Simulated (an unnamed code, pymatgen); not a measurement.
## Indexing a powder pattern

Radiation: Mo Kα (mean) X-rays, λ = 0.71073 Å. One phase. It contains Bi, Co and S. Its calculated density is 5.89 g/cm³.

Calculated pattern (pymatgen): kinematic powder X-ray diffraction, neutral independent atoms without anomalous dispersion, Lorentz-polarisation factor of an unpolarised beam without monochromator, isotropic B of 0.71 Å² (Bi), 1.21 Å² (Co) and 1.54 Å² (S). Listed are all lines between 2° and 30°.

| 2θ (°) | I |
| --- | --- |
| 7.299 | 26.9 |
| 9.504 | 15.7 |
| 11.994 | 100.0 |
| 13.457 | 33.7 |
| 14.628 | 12.0 |
| 15.325 | 35.5 |
| 17.473 | 24.4 |
| 19.075 | 31.0 |
| 19.926 | 31.0 |
| 20.448 | 9.2 |
| 21.351 | 5.1 |
| 22.018 | 4.0 |
| 22.592 | 36.6 |
| 24.029 | 16.7 |
| 24.122 | 11.7 |
| 25.893 | 3.6 |
| 25.980 | 15.3 |
| 27.104 | 10.1 |
| 28.106 | 3.7 |
| 28.782 | 1.1 |
| 29.290 | 6.5 |
| 29.502 | 1.2 |
| 29.732 | 7.6 |

**Task.** Index the lines, give the cell and say what the absences tell of the space group.

The lines index on tetragonal axes, where 1/d² = (h² + k²)/a² + l²/c². Least squares over the listed lines gives 1/a² = 0.054350 and 1/c² = 0.032085 Å⁻².

| 2θ (°) | 1/d² obs | hkl | 1/d² calc |
| --- | --- | --- | --- |
| 7.299 | 0.03208 | 001 | 0.03209 |
| 9.504 | 0.05435 | 100 | 0.05435 |
| 11.994 | 0.08643 | 101 | 0.08644 |
| 13.457 | 0.10870 | 110 | 0.10870 |
| 14.628 | 0.12834 | 002 | 0.12834 |
| 15.325 | 0.14078 | 111 | 0.14078 |
| 17.473 | 0.18269 | 102 | 0.18269 |
| 19.075 | 0.21740 | 200 | 0.21740 |
| 19.926 | 0.23703 | 112 | 0.23704 |
| 20.448 | 0.24948 | 201 | 0.24948 |
| 21.351 | 0.27174 | 210 | 0.27175 |
| 22.018 | 0.28877 | 003 | 0.28877 |
| 22.592 | 0.30382 | 211 | 0.30383 |
| 24.029 | 0.34312 | 103 | 0.34312 |

(The table shows the first 14 lines; the rest index alike.) Cell: a = 4.2895 Å, c = 5.5827 Å; volume 102.7 Å³.

In the true structure no condition holds for general hkl: the lattice is primitive. The space group sets no further condition on zones or rows. Absences alone leave P4, P-4, P4/m, P422, P4mm, P-42m, P-4m2 and P4/mmm; intensities must choose among them.

The cell's mass is ρV/1.6605 = 364 u, which 1 × CoBiS3 (364.11 u each) matches.

Structure used (CoBiS3, P4mm (no. 99)):

| site | atom | x | y | z |
| --- | --- | --- | --- | --- |
| 1a | Bi | 0 | 0 | 0.0282 |
| 1b | Co | 1/2 | 1/2 | 0.5954 |
| 2c | S | 0 | 1/2 | 0.7108 |
| 1b | S | 1/2 | 1/2 | 0.2063 |

The structure is made up (other elements in a known structure type) and was relaxed with DFT (PBE) in that symmetry; it need not be stable.

Run times and hardware (CoBiS3), all on 4 threads of Arm Neoverse V1, shared host:

| program | run | level | atoms | k-mesh | cutoff | wall time |
| --- | --- | --- | --- | --- | --- | --- |
| pymatgen | X-ray powder pattern | – | – | – | – | 1.4 s |
| unnamed code | cell relaxation | PBE, spin-polarised | 5 | 6×6×6 | 420 eV | 2 min |

[A formula made up here can match a known compound.]
